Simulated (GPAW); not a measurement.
# A Ta chain with an O atom bridging one bond: converging a transmission, part 2 of 4

Aim: the cheapest settings that leave the conductance of a Ta chain with an O atom bridging one bond unchanged.

GPAW 26.7.0; GPAW LCAO, PAW setups; Landauer transmission from Green's functions with principal layers (ASE), zero bias.

So far, transmission at the Fermi level (one spin): step 2 (base settings) 4.44; step 3 (k-points along the lead 16, n lead 3, period 7.2 Å) 4.62; step 4 (k-points along the lead 12, n lead 4, period 9.6 Å) 4.44.

## Step 7: Varying the lead periods between scatterer and principal layer, 11 atoms: buffer = 0

Lead periods next to the scatterer let its potential die away before the semi-infinite lead is joined.

This step: GPAW LCAO, PAW setups; Landauer transmission from Green's functions with principal layers (ASE), zero bias (GPAW 26.7.0).

System of this step: Ta chain with an O atom bridging one bond. The cell holds 11 atoms: 10 Ta and 1 O. Its edges and angles: a = 9.000 Å, b = 9.000 Å, c = 24.200 Å, α = 90.0°, β = 90.0°, γ = 90.0°. Regions: left lead, 5 atoms (5 Ta); channel, 1 atom (1 O); right lead, 5 atoms (5 Ta). Vacuum lies along a and b. The structure is stacked along c, and the current runs across the ab planes.

Contents of run.py:

```python
import json
import numpy as np
from ase import Atoms
from ase.transport.calculators import TransportCalculator
from gpaw import GPAW, FermiDirac
from gpaw.lcao.tools import get_lcao_hamiltonian
from scipy.linalg import eigh

# The junction with lead layers at both ends, along the third cell vector
device = Atoms(
    ['Ta', 'Ta', 'Ta', 'Ta', 'Ta', 'O', 'Ta', 'Ta', 'Ta', 'Ta', 'Ta'],
    positions=[
        [4.50000, 4.50000, 1.20000],
        [4.50000, 4.50000, 3.60000],
        [4.50000, 4.50000, 6.00000],
        [4.50000, 4.50000, 8.40000],
        [4.50000, 4.50000, 10.80000],
        [5.49224, 4.50000, 12.10000],
        [4.50000, 4.50000, 13.40000],
        [4.50000, 4.50000, 15.80000],
        [4.50000, 4.50000, 18.20000],
        [4.50000, 4.50000, 20.60000],
        [4.50000, 4.50000, 23.00000]],
    cell=[[9.0, 0.0, 0.0], [0.0, 9.0, 0.0], [0.0, 0.0, 24.2]],
    pbc=True)

# One principal layer of the lead: the first 5 atoms of the device
lead = Atoms(
    ['Ta', 'Ta', 'Ta', 'Ta', 'Ta'],
    positions=[
        [4.50000, 4.50000, 1.20000],
        [4.50000, 4.50000, 3.60000],
        [4.50000, 4.50000, 6.00000],
        [4.50000, 4.50000, 8.40000],
        [4.50000, 4.50000, 10.80000]],
    cell=[[9.0, 0.0, 0.0], [0.0, 9.0, 0.0], [0.0, 0.0, 12.0]],
    pbc=True)

settings = dict(mode='lcao', basis='dzp', xc='PBE', h=0.18,
                occupations=FermiDirac(0.1), maxiter=250,
                mixer=dict(beta=0.1, nmaxold=8, weight=100.0),
                convergence=dict(density=0.0001))
energies = np.arange(-3, 3 + 1e-9, 0.075)
eta = 0.0001
n1, n2 = 1, 1
# k and -k transmit alike, so half of the mesh across the current serves
mesh = [(i, j) for i in range(n1) for j in range(n2) if (i, j) <= (-i % n1, -j % n2)]
weights = np.array([1 if (i, j) == (-i % n1, -j % n2) else 2 for i, j in mesh]) / (n1 * n2)

# [... helper functions left out ...]
fermi_lead = ground_state(lead, (1, 1, 10), 'lead.txt')
fermi_device = ground_state(device, (1, 1, 3), 'device.txt')
# [... loop over the mesh left out, but for ...]
        # Shift the lead onto the potential of the device's first layer
        shift = ((H[:, 0, 0] - H0[:, 0, 0]) / S0[0, 0]).real.mean()
# [...]
kT = 8.617333e-5 * 300
bias = [0.1, 0.2, 0.5, 1.0, 1.5, 2.0]
# [... integrals and printing left out ...]
```

Command:

```
> OMP_NUM_THREADS=1 OPENBLAS_NUM_THREADS=2 python run.py
```

The program printed:

```text
basis functions: device 303, principal layer 145
Fermi level: lead -2.2740 eV, device -2.2353 eV; lead shifted by 0.0080 eV
largest coupling past the next layer 9.06e-08 eV, largest misfit of the first layer 2.706 eV
  E-E_F (eV)   T (one spin)  [channel counts left out]
    -3.000    7.5309e-01
    -2.925    8.3626e-01
    -2.850    9.0187e-01
    -2.775    9.4928e-01
    -2.700    9.7983e-01
    -2.625    9.9569e-01
    -2.550    9.9865e-01
    -2.475    9.8854e-01
    -2.400    9.5365e-01
    -2.325    9.6897e-01
    -2.250    9.7990e-01
    -2.175    9.8484e-01
    -2.100    9.8868e-01
    -2.025    9.9327e-01
    -1.950    9.9993e-01
    -1.875    1.0095e+00
[...]
2.475    6.6460e-01
     2.550    8.5157e-01
     2.625    9.7390e-01
     2.700    9.9609e-01
     2.775    9.4698e-01
     2.850    8.6589e-01
     2.925    7.7694e-01
     3.000    6.9055e-01
conductance at 300 K: 4.3846 G0 a cell; thermopower -3.287 uV/K
current from the zero-bias T(E) at 0.1 V: 33.941 uA
current from the zero-bias T(E) at 0.2 V: 67.673 uA
current from the zero-bias T(E) at 0.5 V: 162.92 uA
current from the zero-bias T(E) at 1.0 V: 305.34 uA
current from the zero-bias T(E) at 1.5 V: 438.57 uA
current from the zero-bias T(E) at 2.0 V: 561.52 uA
```

Run time: 2 min. Hardware: 2 threads of Intel Xeon 6975P-C (Granite Rapids), shared host; peak memory 1.6 GiB.

Numbers from this step:

```
conductance                                    : 4.385 G₀
largest coupling past the next principal layer : 9.06e-8 eV
largest misfit of the first principal layer    : 2.706 eV
shift that aligns the lead                     : 0.007991 eV
basis functions of the junction                : 303
basis functions of a principal layer           : 145
transmission at the Fermi level (one spin)     : 4.399
```

One spin. Transmission, zone mean against energy, zero at the Fermi level:

energy (eV), transmission, zone mean and a bar:
```
    -3.00       0.75 ####
    -2.85       0.90 #####
    -2.70       0.98 ######
    -2.55       1.00 ######
    -2.33       0.97 #####
    -2.17       0.98 ######
    -2.02       0.99 ######
    -1.88       1.01 ######
    -1.73       1.67 ##########
    -1.57       1.36 ########
    -1.35       1.55 #########
    -1.20       1.68 ##########
    -1.05       1.81 ###########
    -0.90       1.95 ############
    -0.75       2.11 #############
    -0.60       2.29 ##############
    -0.38       2.67 #################
    -0.23       3.01 ###################
    -0.07       4.23 ###########################
     0.00       4.40 ############################
     0.07       4.52 #############################
     0.23       4.62 ##############################
     0.38       4.66 ##############################
     0.45       4.66 ##############################
     0.60       4.64 ##############################
     0.75       4.54 #############################
     0.90       4.35 ############################
     1.05       4.06 ##########################
     1.20       3.61 #######################
     1.35       2.16 #############
     1.57       1.94 ############
     1.73       1.71 ##########
     1.88       1.35 ########
     2.02       0.70 ####
     2.17       0.14 
     2.33       0.61 ###
     2.55       0.85 #####
     2.70       1.00 ######
     2.85       0.87 #####
     3.00       0.69 ####
```

Not self-consistent under bias; the bias window is split evenly. Current through one cell, from the zero-bias transmission against bias:

| bias (V) | current through one cell, from the zero-bias transmission (mA) |
| --- | --- |
| 0.100 | 0.0339 |
| 0.200 | 0.0677 |
| 0.500 | 0.163 |
| 1.000 | 0.305 |
| 1.500 | 0.439 |
| 2.000 | 0.562 |

The conductance, 4.38 G₀, lies 0.7 % below that of the base run. Couplings past the next layer reach 9.1e-8 eV, small enough to drop; the matrix elements of the cell's first layer differ from the bulk lead's by up to 2.7 eV. That layer keeps its own values in the calculation, and only beyond it is the lead taken as perfect.

## Step 8: Lead periods between scatterer and principal layer, 13 atoms: buffer = 1

System of this step: Ta chain with an O atom bridging one bond. The cell holds 13 atoms: 12 Ta and 1 O. Its edges and angles: a = 9.000 Å, b = 9.000 Å, c = 29.000 Å, α = 90.0°, β = 90.0°, γ = 90.0°. Regions: left lead, 6 atoms (6 Ta); channel, 1 atom (1 O); right lead, 6 atoms (6 Ta). Vacuum lies along a and b. The structure is stacked along c, and the current runs across the ab planes.

run.py: that of step 7 with these lines changed.

```diff
@@ -10,3 +10,3 @@
 device = Atoms(
-    ['Ta', 'Ta', 'Ta', 'Ta', 'Ta', 'O', 'Ta', 'Ta', 'Ta', 'Ta', 'Ta'],
+    ['Ta', 'Ta', 'Ta', 'Ta', 'Ta', 'Ta', 'O', 'Ta', 'Ta', 'Ta', 'Ta', 'Ta', 'Ta'],
     positions=[
@@ -17,4 +17,4 @@
         [4.50000, 4.50000, 10.80000],
-        [5.49224, 4.50000, 12.10000],
-        [4.50000, 4.50000, 13.40000],
+        [4.50000, 4.50000, 13.20000],
+        [5.49224, 4.50000, 14.50000],
         [4.50000, 4.50000, 15.80000],
@@ -22,4 +22,6 @@
         [4.50000, 4.50000, 20.60000],
-        [4.50000, 4.50000, 23.00000]],
-    cell=[[9.0, 0.0, 0.0], [0.0, 9.0, 0.0], [0.0, 0.0, 24.2]],
+        [4.50000, 4.50000, 23.00000],
+        [4.50000, 4.50000, 25.40000],
+        [4.50000, 4.50000, 27.80000]],
+    cell=[[9.0, 0.0, 0.0], [0.0, 9.0, 0.0], [0.0, 0.0, 29.0]],
     pbc=True)
```

The program printed:

```text
basis functions: device 361, principal layer 145
Fermi level: lead -2.2740 eV, device -2.2462 eV; lead shifted by -0.0176 eV
largest coupling past the next layer 9.06e-08 eV, largest misfit of the first layer 0.169 eV
  E-E_F (eV)   T (one spin)  [channel counts left out]
    -3.000    7.4524e-01
    -2.925    8.3414e-01
    -2.850    9.0440e-01
    -2.775    9.5401e-01
    -2.700    9.8412e-01
    -2.625    9.9755e-01
    -2.550    9.9711e-01
    -2.475    9.8330e-01
    -2.400    9.4884e-01
    -2.325    9.6073e-01
    -2.250    9.7144e-01
    -2.175    9.8147e-01
    -2.100    9.8983e-01
    -2.025    9.9726e-01
    -1.950    1.0051e+00
    -1.875    1.0151e+00
[...]
2.475    6.7417e-01
     2.550    8.5696e-01
     2.625    9.7430e-01
     2.700    9.9626e-01
     2.775    9.5109e-01
     2.850    8.7470e-01
     2.925    7.8909e-01
     3.000    7.0421e-01
conductance at 300 K: 4.4013 G0 a cell; thermopower -2.596 uV/K
current from the zero-bias T(E) at 0.1 V: 34.078 uA
current from the zero-bias T(E) at 0.2 V: 67.955 uA
current from the zero-bias T(E) at 0.5 V: 164.28 uA
current from the zero-bias T(E) at 1.0 V: 307.55 uA
current from the zero-bias T(E) at 1.5 V: 440.87 uA
current from the zero-bias T(E) at 2.0 V: 564.65 uA
```

Wall time 2.7 min (2 threads); peak memory 1.8 GiB.

This step gave:

- conductance: 4.401 G₀
- thermopower: -2.596 μV/K
- largest misfit of the first principal layer: 0.1686 eV
- shift that aligns the lead: -0.01757 eV
- basis functions of the junction: 361
- transmission at the Fermi level (one spin): 4.406

One spin. The transmission, zone mean by energy, zero at the Fermi level:

energy (eV), transmission, zone mean and a bar:
```
    -3.00       0.75 ####
    -2.77       0.95 #####
    -2.55       1.00 ######
    -2.40       0.95 #####
    -2.17       0.98 ######
    -1.95       1.01 ######
    -1.73       1.98 ############
    -1.57       1.33 ########
    -1.35       1.55 #########
    -1.12       1.78 ###########
    -0.90       1.98 ############
    -0.75       2.12 #############
    -0.53       2.39 ###############
    -0.30       2.86 ##################
    -0.07       4.31 ###########################
     0.00       4.41 ############################
     0.07       4.50 #############################
     0.30       4.69 ##############################
     0.38       4.69 ##############################
     0.53       4.67 ##############################
     0.75       4.55 #############################
     0.90       4.37 ############################
     1.12       3.85 ########################
     1.35       2.10 #############
     1.57       1.94 ############
     1.73       1.71 ##########
     1.95       1.11 ######
     2.17       0.15 
     2.40       0.53 ###
     2.55       0.86 #####
     2.70       1.00 ######
     2.77       0.95 #####
     3.00       0.70 ####
```

Not self-consistent under bias; the bias window is split evenly. The current through one cell, from the zero-bias transmission by bias:

| bias (V) | current through one cell, from the zero-bias transmission (mA) |
| --- | --- |
| 0.100 | 0.0341 |
| 0.200 | 0.0680 |
| 0.500 | 0.164 |
| 1.000 | 0.308 |
| 1.500 | 0.441 |
| 2.000 | 0.565 |

The conductance, 4.40 G₀, lies 0.3 % below that of the base run. Couplings past the next layer reach 9.1e-8 eV, small enough to drop; the matrix elements of the cell's first layer differ from the bulk lead's by up to 0.17 eV. That layer keeps its own values in the calculation, and only beyond it is the lead taken as perfect.

## Step 9: Lead periods between scatterer and principal layer, 19 atoms: buffer = 4

System of this step: Ta chain with an O atom bridging one bond. The cell holds 19 atoms: 18 Ta and 1 O. Its edges and angles: a = 9.000 Å, b = 9.000 Å, c = 43.400 Å, α = 90.0°, β = 90.0°, γ = 90.0°. Regions: left lead, 9 atoms (9 Ta); channel, 1 atom (1 O); right lead, 9 atoms (9 Ta). Vacuum lies along a and b. The structure is stacked along c, and the current runs across the ab planes.

run.py: that of step 8 with these lines changed.

```diff
@@ -10,3 +10,3 @@
 device = Atoms(
-    ['Ta', 'Ta', 'Ta', 'Ta', 'Ta', 'Ta', 'O', 'Ta', 'Ta', 'Ta', 'Ta', 'Ta', 'Ta'],
+    ['Ta', 'Ta', 'Ta', 'Ta', 'Ta', 'Ta', 'Ta', 'Ta', 'Ta', 'O', 'Ta', 'Ta', 'Ta', 'Ta', 'Ta', 'Ta', 'Ta', 'Ta', 'Ta'],
     positions=[
@@ -18,10 +18,16 @@
         [4.50000, 4.50000, 13.20000],
-        [5.49224, 4.50000, 14.50000],
-        [4.50000, 4.50000, 15.80000],
-        [4.50000, 4.50000, 18.20000],
-        [4.50000, 4.50000, 20.60000],
+        [4.50000, 4.50000, 15.60000],
+        [4.50000, 4.50000, 18.00000],
+        [4.50000, 4.50000, 20.40000],
+        [5.49224, 4.50000, 21.70000],
         [4.50000, 4.50000, 23.00000],
         [4.50000, 4.50000, 25.40000],
-        [4.50000, 4.50000, 27.80000]],
-    cell=[[9.0, 0.0, 0.0], [0.0, 9.0, 0.0], [0.0, 0.0, 29.0]],
+        [4.50000, 4.50000, 27.80000],
+        [4.50000, 4.50000, 30.20000],
+        [4.50000, 4.50000, 32.60000],
+        [4.50000, 4.50000, 35.00000],
+        [4.50000, 4.50000, 37.40000],
+        [4.50000, 4.50000, 39.80000],
+        [4.50000, 4.50000, 42.20000]],
+    cell=[[9.0, 0.0, 0.0], [0.0, 9.0, 0.0], [0.0, 0.0, 43.4]],
     pbc=True)
@@ -53,3 +59,3 @@
 fermi_lead = ground_state(lead, (1, 1, 10), 'lead.txt')
-fermi_device = ground_state(device, (1, 1, 3), 'device.txt')
+fermi_device = ground_state(device, (1, 1, 2), 'device.txt')
 # [... loop over the mesh left out, but for ...]
```

The program printed:

```text
basis functions: device 535, principal layer 145
Fermi level: lead -2.2740 eV, device -2.2526 eV; lead shifted by 0.0011 eV
largest coupling past the next layer 9.06e-08 eV, largest misfit of the first layer 0.034 eV
  E-E_F (eV)   T (one spin)  [channel counts left out]
    -3.000    7.3150e-01
    -2.925    8.1852e-01
    -2.850    8.8990e-01
[...]
2.925    7.8135e-01
     3.000    6.9412e-01
conductance at 300 K: 4.4051 G0 a cell; thermopower -2.931 uV/K
current from the zero-bias T(E) at 0.1 V: 34.086 uA
current from the zero-bias T(E) at 0.2 V: 67.881 uA
current from the zero-bias T(E) at 0.5 V: 162.89 uA
current from the zero-bias T(E) at 1.0 V: 305.1 uA
current from the zero-bias T(E) at 1.5 V: 438.03 uA
current from the zero-bias T(E) at 2.0 V: 561.6 uA
```

Wall time 5.1 min (2 threads); peak memory 2.5 GiB.

One spin. Table of transmission, zone mean by energy, zero at the Fermi level:

energy (eV), transmission, zone mean and a bar from the least value:
```
  -3.0000       0.73 #
  -2.7750       0.94 ##
  -2.4750       0.98 ##
  -2.2500       0.97 ##
  -2.0250       0.99 ###
  -1.7250       2.09 ###########
  -1.5000       1.41 ######
  -1.2750       1.61 #######
  -0.9750       1.89 #########
  -0.7500       2.10 ###########
  -0.5250       2.38 #############
  -0.2250       3.00 ##################
   0.0000       4.42 ############################
   0.2250       4.63 ##############################
   0.3750       4.66 ##############################
   0.5250       4.64 ##############################
   0.7500       4.56 #############################
   0.9750       4.24 ###########################
   1.2750       3.09 ##################
   1.5000       2.05 ##########
   1.7250       1.70 ########
   2.0250       0.74 #
   2.2500       0.73 #
   2.4750       0.66 
   2.7000       1.00 ###
   2.7750       0.95 ##
   3.0000       0.69
```

The conductance equals that of the base run to 0.2 %. Couplings past the next layer reach 9.1e-8 eV, small enough to drop; the matrix elements of the cell's first layer differ from the bulk lead's by up to 0.034 eV. That layer keeps its own values in the calculation, and only beyond it is the lead taken as perfect.

## Step 10: Lead periods between scatterer and principal layer, 23 atoms: buffer = 6

System of this step: Ta chain with an O atom bridging one bond. The cell holds 23 atoms: 22 Ta and 1 O. Cell: a = 9.000 Å, b = 9.000 Å, c = 53.000 Å, α = 90.0°, β = 90.0°, γ = 90.0°. Regions: left lead, 11 atoms (11 Ta); channel, 1 atom (1 O); right lead, 11 atoms (11 Ta). Vacuum lies along a and b. The structure is stacked along c, and the current runs across the ab planes.

run.py: that of step 9 with these lines changed.

```diff
@@ -10,3 +10,3 @@
 device = Atoms(
-    ['Ta', 'Ta', 'Ta', 'Ta', 'Ta', 'Ta', 'Ta', 'Ta', 'Ta', 'O', 'Ta', 'Ta', 'Ta', 'Ta', 'Ta', 'Ta', 'Ta', 'Ta', 'Ta'],
+    ['Ta', 'Ta', 'Ta', 'Ta', 'Ta', 'Ta', 'Ta', 'Ta', 'Ta', 'Ta', 'Ta', 'O', 'Ta', 'Ta', 'Ta', 'Ta', 'Ta', 'Ta', 'Ta', 'Ta', 'Ta', 'Ta', 'Ta'],
     positions=[
@@ -21,5 +21,5 @@
         [4.50000, 4.50000, 20.40000],
-        [5.49224, 4.50000, 21.70000],
-        [4.50000, 4.50000, 23.00000],
-        [4.50000, 4.50000, 25.40000],
+        [4.50000, 4.50000, 22.80000],
+        [4.50000, 4.50000, 25.20000],
+        [5.49224, 4.50000, 26.50000],
         [4.50000, 4.50000, 27.80000],
@@ -30,4 +30,8 @@
         [4.50000, 4.50000, 39.80000],
-        [4.50000, 4.50000, 42.20000]],
-    cell=[[9.0, 0.0, 0.0], [0.0, 9.0, 0.0], [0.0, 0.0, 43.4]],
+        [4.50000, 4.50000, 42.20000],
+        [4.50000, 4.50000, 44.60000],
+        [4.50000, 4.50000, 47.00000],
+        [4.50000, 4.50000, 49.40000],
+        [4.50000, 4.50000, 51.80000]],
+    cell=[[9.0, 0.0, 0.0], [0.0, 9.0, 0.0], [0.0, 0.0, 53.0]],
     pbc=True)
```

The program printed:

```text
basis functions: device 651, principal layer 145
Fermi level: lead -2.2740 eV, device -2.2595 eV; lead shifted by -0.0050 eV
largest coupling past the next layer 9.06e-08 eV, largest misfit of the first layer 0.020 eV
  E-E_F (eV)   T (one spin)  [channel counts left out]
    -3.000    7.3655e-01
    -2.925    8.2107e-01
    -2.850    8.9002e-01
[...]
2.925    7.8200e-01
     3.000    6.9631e-01
conductance at 300 K: 4.4118 G0 a cell; thermopower -2.984 uV/K
current from the zero-bias T(E) at 0.1 V: 34.141 uA
current from the zero-bias T(E) at 0.2 V: 67.992 uA
current from the zero-bias T(E) at 0.5 V: 162.99 uA
current from the zero-bias T(E) at 1.0 V: 305.35 uA
current from the zero-bias T(E) at 1.5 V: 438.07 uA
current from the zero-bias T(E) at 2.0 V: 561.63 uA
```

Elapsed: 7.4 min, on 2 threads; peak memory 3 GiB.

The conductance equals that of the base run to 0.2 %. Couplings past the next layer reach 9.1e-8 eV, small enough to drop; the matrix elements of the cell's first layer differ from the bulk lead's by up to 0.020 eV. That layer keeps its own values in the calculation, and only beyond it is the lead taken as perfect.

## Step 11: Convergence in the lead periods between scatterer and principal layer

The runs and the base run on one axis.

This step: convergence of the conductance (GPAW 26.7.0).

The conductance by lead periods between scatterer and principal layer:

| lead periods between scatterer and principal layer | conductance (G₀) |
| --- | --- |
| 0.00 | 4.38 |
| 1.00 | 4.40 |
| 2.00 | 4.41 |
| 4.00 | 4.41 |
| 6.00 | 4.41 |

[end of part 2 of 4]

[Logs are printed without paths, hosts, clocks, repeated set-up lines and the standing remarks that a program may print on its own settings, such as how far it seeks lower states.]

[Hosts, paths, dates, database ids (printed as entryN), source tags and the programs' standing remarks are cut or masked in the printed files.]
